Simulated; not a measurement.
# Stack of Ta2CF2 MXene under Zr2NO2 MXene, unshifted in a perpendicular field, part 3 of 4

Wanted: the out-of-plane response of the stack of Ta2CF2 MXene under Zr2NO2 MXene, unshifted. A positive field points along +c.

Plane-wave DFT, PBEsol-D3(BJ), built-in PAW.

So far. Step 7 (Atoms held, field -0.2 V/Å): The dipole is -0.177 e·Å, -0.118 e·Å from its value without field.

### 8. Atoms held, field 0.35 V/Å

Contents of input.yaml:

```yaml
crystal:
  lattice:
    - [3.1957896641, 0.0, 0.0]
    - [-1.5978948321, 2.7676350343, 0.0]
    - [0.0, 0.0, 29.4066314472]
  atoms:
    - { symbol: F, position: [0.3333333333, 0.6666666667, 0.3060534157] }
    - { symbol: Ta, position: [0.6666666667, 0.3333333333, 0.3527210903] }
    - { symbol: C, position: [0.0, 0.0, 0.3890785312] }
    - { symbol: Ta, position: [0.3333333333, 0.6666666667, 0.4259087427] }
    - { symbol: F, position: [0.6666666667, 0.3333333333, 0.4694531631] }
    - { symbol: O, position: [0.3333333333, 0.6666666667, 0.5352134835] }
    - { symbol: Zr, position: [0.6666666667, 0.3333333333, 0.5694942805] }
    - { symbol: "N", position: [0.0, 0.0, 0.6147669715] }
    - { symbol: Zr, position: [0.3333333333, 0.6666666667, 0.6603636282] }
    - { symbol: O, position: [0.6666666667, 0.3333333333, 0.6939465843] }
kpoints:
  mp_grid: { grid: [18, 18, 1] }
  band_path:
    path: [[0, 0, 0], [0.5, 0, 0], [0.33333333, 0.33333333, 0], [0, 0, 0]]
    npoints: 16
hamiltonian:
  xc: pbesol
  dispersion: d3bj
scf:
  occupations: { method: fermi_dirac, width: 0.02585 }
  convergence: { dr2_threshold: 1.0e-10 }
efield:
  axis: 3
  dipole_correction: true
  ramp_position: 0.9278
  ramp_width: 0.151
  amplitude: 0.35
output:
  dos: { projected: true, e_range: [-6, 5] }
  bader: true
  write_potential: true
  write_density: true
  volumetric_format: npy
  elf: true
```

The run is started by

```console
$ dft run input.yaml --threads 4 --pin off --max-ram 12288MiB --backend cpu --events-out ev --progress --plain --runs-dir out
```

Numbers of over 12 decimals in the logs are rounded to 6 here.

The log of the run:

```text
[...]
Crystal: 10 atoms, lattice volume = 260.095 Å³
Basis set: ecut = 420 eV, 5139 PW (Γ)
Bands: 53, of which v1, the nominal top of the filled ones, is band 43 counted from 1 (42 counted from 0)
Symmetry: 6 space group operations
[...]
k-points: 37 of 324 (time reversal used)
[...]
--- Bader charges: 10 sites ---
  site symbol  charge [e]  shift [e]
     0      F     -0.7762     0.0011
     1     Ta      1.7313     0.0016
     2      C     -1.9445     0.0009
     3     Ta      1.7909     0.0014
     4      F     -0.7759     0.0009
     5      O     -1.2771     0.0004
     6     Zr      2.1702     0.0001
     7      N     -1.8626     0.0010
     8     Zr      2.1965     0.0000
     9      O     -1.2526     0.0005
  estimated error of the sums over rays = 8.3e-4 e
[key lines of the parts left out:]
SCF converged after 15 iterations
Free energy (F): -31230.878165 eV
Fermi energy:    4.625648 eV
Dipole field:    D = 0.103067 V/Å  (p = 0.148146 e·Å, saw-weighted, corrected)
```

The job ended after 76 s (4 threads of Intel Xeon Platinum 8375C at 2.90GHz (Ice Lake), shared host; peak memory 1.1 GiB; 5 min of CPU time).

The dipole is 0.148 e·Å, 0.207 e·Å from its value without field.

### 9. Response, atoms held

This step: plane-wave DFT, PBEsol-D3(BJ), built-in PAW; response to a field along the normal, atoms held.

The dipoles give the slope, and the difference of two potentials shows where the field is screened.

Numbers from this step:

* equivalent conductor thickness p/(ε₀AE): 12.08 Å
* distance between the outer atoms: 11.41 Å

Table of dipole of the cell by applied field:

```
applied field (V/Å)  dipole of the cell (e·Å)
             -0.200                    -0.177
             -0.100                    -0.118
              0.000                   -0.0586
              0.100                    4.9e-4
              0.200                    0.0595
              0.350                     0.148
```

Local field over the applied field, running mean. From the potentials at -0.1 and 0.1 V/Å; running mean over 2.5 Å. Local field over applied field against z:

z (Å), local field over applied field and a bar from the least value:
```
        5      1.000 ##############################
        6      0.996 ##############################
        7      0.951 #############################
        8      0.749 #######################
        9      0.446 ##############
       10      0.173 #####
       11      0.038 #
       12     -0.009 
       13     -0.007 
       14     -0.008 
       15     -0.006 
       16     -0.003 
       17     -0.002 
       18      0.017 #
       19      0.055 ##
       20      0.201 ######
       21      0.516 ################
       22      0.835 #########################
       23      0.979 #############################
       24      0.998 ##############################
       25      1.000 ##############################
```

The induced electron density oscillates, so the rows of the table below give means over windows of 0.5 Å about each position, cut where the curve ends. Its maxima inside the range that stand out by 2 % of the span (Å: e/Å³ per V/Å): 8.38: 0.00323, 9.12: 0.00218, 10.29: 0.00148, 12.64: 1.3e-4, 17.50: 1.7e-4, 19.11: -5.5e-5, 20.44: -0.00156. Its minima: 8.82: 0.00147, 9.56: 6.9e-4, 11.91: -3.4e-4, 16.76: -1.2e-4, 18.67: -5.2e-4, 20.29: -0.00190, 21.03: -0.00370.

Electrons, planar mean, per unit field. Induced electron density against z; means over each step:

```
z (Å)  induced electron density (e/Å³ per V/Å)
  4.5                                   4.3e-7
  5.0                                   1.3e-6
  5.5                                   4.5e-6
  6.0                                   1.6e-5
  6.5                                   5.7e-5
  7.0                                   2.1e-4
  7.5                                   7.2e-4
  8.0                                  0.00203
  8.5                                  0.00279
  9.0                                  0.00183
  9.5                                  0.00104
 10.0                                  0.00113
 10.5                                  0.00105
 11.0                                   3.9e-4
 11.5                                   6.7e-6
 12.0                                  -2.5e-4
 12.5                                   8.1e-5
 13.0                                   4.3e-5
 13.5                                  -7.5e-6
 14.0                                  -1.4e-5
 14.5                                  -3.4e-7
 15.0                                  -3.4e-5
 15.5                                  -5.6e-6
 16.0                                   6.0e-6
 16.5                                  -5.1e-5
 17.0                                  -7.3e-6
 17.5                                   1.2e-4
 18.0                                  -2.5e-4
 18.5                                  -4.1e-4
 19.0                                  -2.1e-4
 19.5                                  -1.1e-4
 20.0                                 -0.00113
 20.5                                 -0.00189
 21.0                                 -0.00338
 21.5                                 -0.00243
 22.0                                  -9.5e-4
 22.5                                  -3.0e-4
 23.0                                  -8.9e-5
 23.5                                  -2.4e-5
 24.0                                  -6.6e-6
 24.5                                  -1.7e-6
 25.0                                  -4.6e-7
```

By hand: between -0.1 and 0.1 V/Å the dipole changes by 0.1181 e·Å, a slope of 0.5906 e·Å²/V. A perfect conductor of thickness t has p = ε₀AEt, so t = 180.95 × 0.5906 / 8.845 = 12.08 Å (e/ε₀ = 180.95 V·Å, A in Å²).

The induced dipole is that of a conductor 12.08 Å thick.

### 10. Relaxing in the field, field 0.1 V/Å

This step: plane-wave DFT, PBEsol-D3(BJ), built-in PAW.

Now the atoms may follow the field. A weak field makes forces of meV/Å to tens of meV/Å, so the force tolerance is set well below the usual one.

Edit input.yaml of step 8 so:

```diff
@@ -17,6 +17,3 @@
 kpoints:
-  mp_grid: { grid: [18, 18, 1] }
-  band_path:
-    path: [[0, 0, 0], [0.5, 0, 0], [0.33333333, 0.33333333, 0], [0, 0, 0]]
-    npoints: 16
+  mp_grid: { grid: [12, 12, 1] }
 hamiltonian:
@@ -30,8 +27,9 @@
   dipole_correction: true
-  ramp_position: 0.9278
-  ramp_width: 0.151
-  amplitude: 0.35
+  ramp_position: 0.9477
+  ramp_width: 0.1111
+  amplitude: 0.1
+relax:
+  f_tol: 0.001
+  max_steps: 60
 output:
-  dos: { projected: true, e_range: [-6, 5] }
-  bader: true
   write_potential: true
@@ -39,2 +37 @@
   volumetric_format: npy
-  elf: true
```

The log of the run:

```text
[...]
Crystal: 10 atoms, lattice volume = 260.095 Å³
Basis set: ecut = 420 eV, 5139 PW (Γ), exchange–correlation on 48×48×400 points (8 copies of the dense FFT grid, shifted against one another)
Bands: 53, of which v1, the nominal top of the filled ones, is band 43 counted from 1 (42 counted from 0)
Symmetry: 6 space group operations
[...]
k-points: 19 of 144 (time reversal used)
[...]
SCF iter   1: F=—  HF=-31240.996634 eV  |F-HF|=—  |Δ(HF+E_count)|=         —  Δρ=9.92e-2  dr2=5.44e1  ethr=3.10e-3  p=0.064 e·Å  D=4.45e-2 V/Å  ΔV_dip=-1.31 eV  dr2_dipole=9.94e0  V_vac-E_F(+/−)=7.82/6.58 eV  ⟨swp⟩=8.6  Hψ=4603  notcnv=0  defer=3
[...]
SCF iter  19: F=-31230.868829 eV  HF=-31230.868829 eV  |F-HF|=4.73e-11  |Δ(HF+E_count)|=  1.93e-10  Δρ=7.76e-8  dr2=4.41e-11  ethr=1.00e-12  p=-0.001 e·Å  D=-8.42e-4 V/Å  ΔV_dip=0.02 eV  dr2_dipole=7.41e-12  V_vac-E_F(+/−)=5.58/3.01 eV  ⟨swp⟩=8.6  Hψ=5771  notcnv=0
SCF 1 converged in 19 iterations: F = -31230.868829 eV  dr2 = 4.41e-11
[...]
relax step   1: F+E_penalty+E_count = -31230.86882939 eV  Δ(F+E_penalty+E_count) = +0.000e0 eV  max|allowed force component| = 5.043e-2 eV/Å  Δτ_max = 0.0000 Å  (19 SCF iters, accepted)
[...]
SCF iter  13: F=-31230.868961 eV  HF=-31230.868961 eV  |F-HF|=1.35e-10  |Δ(HF+E_count)|=  1.53e-10  Δρ=7.98e-8  dr2=5.91e-11  ethr=1.00e-12  p=0.002 e·Å  D=1.69e-3 V/Å  ΔV_dip=-0.05 eV  dr2_dipole=3.51e-12  V_vac-E_F(+/−)=5.55/3.05 eV  ⟨swp⟩=8.1  Hψ=5685  notcnv=0
SCF 2 converged in 13 iterations: F = -31230.868961 eV  dr2 = 5.91e-11
relax step   2: F+E_penalty+E_count = -31230.86896135 eV  Δ(F+E_penalty+E_count) = -1.320e-4 eV  max|allowed force component| = 2.297e-2 eV/Å  Δτ_max = 0.0035 Å  (13 SCF iters, accepted)
SCF iter   1: F=—  HF=-31230.869350 eV  |F-HF|=—  |Δ(HF+E_count)|=         —  Δρ=6.90e-5  dr2=8.22e-5  ethr=7.74e-7  p=0.002 e·Å  D=1.69e-3 V/Å  ΔV_dip=-0.05 eV  dr2_dipole=4.18e-5  V_vac-E_F(+/−)=5.55/3.05 eV  ⟨swp⟩=2.3  Hψ=1568  notcnv=0  defer=66
[...]
SCF iter  10: F=-31230.868980 eV  HF=-31230.868980 eV  |F-HF|=2.58e-10  |Δ(HF+E_count)|=  4.73e-11  Δρ=8.09e-8  dr2=3.98e-11  ethr=1.00e-12  p=0.002 e·Å  D=1.15e-3 V/Å  ΔV_dip=-0.03 eV  dr2_dipole=1.06e-11  V_vac-E_F(+/−)=5.55/3.04 eV  ⟨swp⟩=7.2  Hψ=5924  notcnv=0
SCF 3 converged in 10 iterations: F = -31230.868980 eV  dr2 = 3.98e-11
relax step   3: F+E_penalty+E_count = -31230.86897997 eV  Δ(F+E_penalty+E_count) = -1.862e-5 eV  max|allowed force component| = 4.994e-3 eV/Å  Δτ_max = 0.0011 Å  (10 SCF iters, accepted)
[...]
relax step   4: F+E_penalty+E_count = -31230.86898220 eV  Δ(F+E_penalty+E_count) = -2.229e-6 eV  max|allowed force component| = 2.292e-3 eV/Å  Δτ_max = 0.0006 Å  (11 SCF iters, accepted)
SCF iter   1: F=—  HF=-31230.869347 eV  |F-HF|=—  |Δ(HF+E_count)|=         —  Δρ=3.44e-5  dr2=7.12e-6  ethr=9.97e-8  p=0.002 e·Å  D=1.10e-3 V/Å  ΔV_dip=-0.03 eV  dr2_dipole=3.07e-10  V_vac-E_F(+/−)=5.56/3.04 eV  ⟨swp⟩=2.0  Hψ=1623  notcnv=0  defer=68
[...]
SCF iter   9: F=-31230.868983 eV  HF=-31230.868983 eV  |F-HF|=4.15e-10  |Δ(HF+E_count)|=   1.14e-9  Δρ=1.53e-7  dr2=5.12e-11  ethr=1.00e-12  p=0.002 e·Å  D=1.14e-3 V/Å  ΔV_dip=-0.03 eV  dr2_dipole=4.29e-12  V_vac-E_F(+/−)=5.56/3.04 eV  ⟨swp⟩=7.4  Hψ=6371  notcnv=0
SCF 5 converged in 9 iterations: F = -31230.868983 eV  dr2 = 5.12e-11
relax step   5: F+E_penalty+E_count = -31230.86898266 eV  Δ(F+E_penalty+E_count) = -4.630e-7 eV  max|allowed force component| = 5.177e-4 eV/Å  Δτ_max = 0.0003 Å  (9 SCF iters, accepted)
[...]
the band table was solved once a step of the walk had ended and its energy, with any forces and stress, was formed, with the checks that follow a solve (5893 applications of the Hamiltonian). They found nothing against the state; the energy, forces and stress were not computed again (output.eigenvalues in the input reference)
[...]
SCF converged after 9 iterations
Free energy (F): -31230.868983 eV
[...]
Internal energy: -31230.860922 eV  (E = F + TS)
E sigma→0 (E₀):  -31230.864952 eV
Entropy (-TS):   -0.008061 eV (-0.806 meV/atom)
Fermi energy:    4.636799 eV
Dipole field:    D = 0.001142 V/Å  (p = 0.001641 e·Å, saw-weighted, corrected)
Work function:   not extracted (applied field tilts the vacuum); planar V_es + V_field profile in the machine report
[...]
--- Forces (eV/Å), atoms counted from 1 ---
  atom   1  F      0.00000000    -0.00000000     0.00011249
  atom   2  Ta    -0.00000000     0.00000000     0.00009474
  atom   3  C      0.00000000     0.00000000    -0.00051046
  atom   4  Ta     0.00000000    -0.00000000     0.00051809
  atom   5  F     -0.00000000    -0.00000000    -0.00017237
  atom   6  O      0.00000000    -0.00000000    -0.00029103
  atom   7  Zr     0.00000000    -0.00000000     0.00038561
  atom   8  N      0.00000000    -0.00000000    -0.00010133
  atom   9  Zr    -0.00000000     0.00000000    -0.00001576
  atom  10  O     -0.00000000     0.00000000    -0.00001585
  max |Σ_I F_I| component: 4.12e-6 eV/Å
--- Band table (eV; the first three rows and the last of 19) ---
  k-point 0: bands = [... 39 lower, 1.5373, 2.7901, 2.7901, 4.2038, 5.1488, 5.1488, 5.1800, 5.5361, ... 6 higher]
  k-point 1: bands = [... 39 lower, 1.3807, 2.5807, 2.9578, 4.2333, 5.0334, 5.3769, 5.4154, 5.6227, ... 6 higher]
  k-point 2: bands = [... 39 lower, 1.3486, 2.1179, 3.4273, 4.2824, 4.6221, 5.5941, 5.7852, 5.8795, ... 6 higher]
  k-point 18: bands = [... 39 lower, 0.5075, 3.4840, 3.9264, 4.0318, 5.6159, 6.2282, 6.2816, 6.8032, ... 6 higher]
--- Relaxed structure (5 steps of the walk, 5 accepted, 0 SCFs on fresh bases) ---
  F+E_penalty+E_count = -31230.86898266 eV   max|allowed force component| = 5.177e-4 eV/Å
  atoms:
    - { symbol: F, position: [0.333333, 0.666667, 0.306048] }
    - { symbol: Ta, position: [0.666667, 0.333333, 0.352846] }
    - { symbol: C, position: [0, 0, 0.389187] }
    - { symbol: Ta, position: [0.333333, 0.666667, 0.426026] }
    - { symbol: F, position: [0.666667, 0.333333, 0.469519] }
    - { symbol: O, position: [0.333333, 0.666667, 0.535133] }
    - { symbol: Zr, position: [0.666667, 0.333333, 0.569428] }
    - { symbol: N, position: [0, 0, 0.614701] }
    - { symbol: Zr, position: [0.333333, 0.666667, 0.660314] }
    - { symbol: O, position: [0.666667, 0.333333, 0.693797] }
```

Elapsed: 44 s, on 4 threads; peak memory 0.81 GiB.

Hardly anything moved in the relaxation; the energy changed by under 0.2 meV an atom.

Numbers from this step:

```yaml
energy_at_zero_smearing: -31230.8650 eV
dipole_along_the_normal: 0.001641 e·Å
```

The relaxation took 5 steps and lowered the energy by 1.5e-4 eV; the largest force on the free atoms ends at 5.2e-4 eV/Å.

The dipole is 0.00164 e·Å, 0.0602 e·Å from its value without field.

### 11. Field on, atoms free, field -0.1 V/Å

The opposite sign, again from the field-free geometry; the difference of the two cancels what relaxes without a field.

Edit input.yaml of step 10 so:

```diff
@@ -29,3 +29,3 @@
   ramp_width: 0.1111
-  amplitude: 0.1
+  amplitude: -0.1
 relax:
```

The log of the run:

```text
[...]
Crystal: 10 atoms, lattice volume = 260.095 Å³
Basis set: ecut = 420 eV, 5139 PW (Γ), exchange–correlation on 48×48×400 points (8 copies of the dense FFT grid, shifted against one another)
Bands: 53, of which v1, the nominal top of the filled ones, is band 43 counted from 1 (42 counted from 0)
Symmetry: 6 space group operations
[...]
- { symbol: C, position: [0, 0, 0.389078] }
    - { symbol: Ta, position: [0.333333, 0.666667, 0.425895] }
    - { symbol: F, position: [0.666667, 0.333333, 0.469464] }
    - { symbol: O, position: [0.333333, 0.666667, 0.535206] }
    - { symbol: Zr, position: [0.666667, 0.333333, 0.569471] }
    - { symbol: N, position: [0, 0, 0.614739] }
    - { symbol: Zr, position: [0.333333, 0.666667, 0.660308] }
    - { symbol: O, position: [0.666667, 0.333333, 0.693981] }
[key lines of the parts left out:]
SCF converged after 9 iterations
Free energy (F): -31230.880863 eV
Fermi energy:    4.612947 eV
Dipole field:    D = -0.083704 V/Å  (p = -0.120314 e·Å, saw-weighted, corrected)
```

Wall time 47 s (4 threads); peak memory 0.81 GiB.

Hardly anything moved in the relaxation; the energy changed by under 0.2 meV an atom.

Numbers from this step:

```yaml
energy_at_zero_smearing: -31230.8768 eV
dipole_along_the_normal: -0.1203 e·Å
```

The relaxation took 5 steps and lowered the energy by 1.3e-4 eV; the largest force on the free atoms ends at 3.0e-4 eV/Å.

The dipole is -0.120 e·Å, -0.0618 e·Å from its value without field.

(Part 3 of 4 ends here.)

[Logs are printed without paths, hosts, clocks, repeated set-up lines and the standing remarks that a program may print on its own settings, such as how far it seeks lower states.]

[Hosts, paths, dates, database ids (printed as entryN), source tags and the programs' standing remarks are cut or masked in the printed files.]

[Maps of the electrostatic potential energy from the program leave out the sawtooth potential of an applied field or a dipole correction, so their vacuum need not be flat; planar profiles and work functions include it.]
